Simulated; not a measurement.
## bismuthene 3 layers, AB: dipole of the cell against applied field, fitted and tested on a withheld row

System: bismuthene 3 layers, AB, 6 Bi in the cell. Cell as run: a = 4.362, b = 4.362, c = 29.141 Å, angles 90.0, 90.0, 120.0°, 6 atoms. From the study “3-layer bismuthene (AB) in a perpendicular field”.

Method: plane-wave DFT, PBE-D4, built-in PAW; response to a field along the normal, atoms held. There is no gap over 0.03 eV, with or without the field. Spin-orbit coupling is left out, which matters for the bands of elements this heavy.

Computed values, one withheld:

```
applied field (V/Å)  dipole of the cell (e·Å)
               -0.2                   -0.2495
               -0.1                   -0.1225
                  0                    0.0043
                0.1                    0.1312
                0.2                         ?
               0.35                    0.4488
```

Q: What dipole of the cell should the row at applied field = 0.2 V/Å hold? Fit a suitable law to the other rows.

**Law.** In a weak field the induced dipole is proportional to the field, so the points should lie on a straight line whose intercept is the permanent dipole. In symbols, p = c0 + c1 F, with dipole of the cell in e·Å.

**Fit.** Least squares on 5 rows: the means are 0.03 for F and 0.04246 for the value; the sums about the means are Sxx = 0.178 and Sxy = 0.225981. So c1 = Sxy/Sxx = 1.26956 and c0 = 0.04246 − c1 × 0.03 = 0.0043733.

```
applied field (V/Å)  computed       fit  computed − fit
               -0.2   -0.2495  -0.24954         0.00004
               -0.1   -0.1225  -0.12258         0.00008
                  0    0.0043   0.00437        -0.00007
                0.1    0.1312   0.13133        -0.00013
               0.35    0.4488   0.44872         0.00008
```

The slope, 1.27 e Å²/V, is the response of the cell; times 14.40 eV Å it is a polarisability volume α of 18.3 Å³. Over the cell's area of 16.48 Å², 4πα/A = 13.9 Å, which in a slab model is d (1 − 1/ε).

**Prediction.** At applied field = 0.2 V/Å the law predicts 0.25829 e·Å. The computed value is 0.2581 e·Å, 0.00019 below the prediction (0.1 % of it). The row lies between fitted rows, so this is an interpolation. The miss is 2.2 times the rms residual of the fit, 0.00009.

Wall times in the study that this comes from, which may hold more runs than are used here (PBE-D4, Bi, 6 atoms, k-mesh 12×12×1, cutoff 420 eV), all on 4 threads of Arm Neoverse V2, shared host:

| run | runs | wall time |
| --- | --- | --- |
| SCF, bands and DOS | 2 | 71 to 77 s each |
| SCF and bands | 4 | 39 to 43 s each |

[Logs are printed without paths, hosts, clocks, repeated set-up lines and the standing remarks that a program may print on its own settings, such as how far it seeks lower states.]

[Hosts, paths, dates, database ids (printed as entryN), source tags and the programs' standing remarks are cut or masked in the printed files.]

[Maps of the electrostatic potential energy from the program leave out the sawtooth potential of an applied field or a dipole correction, so their vacuum need not be flat; planar profiles and work functions include it.]
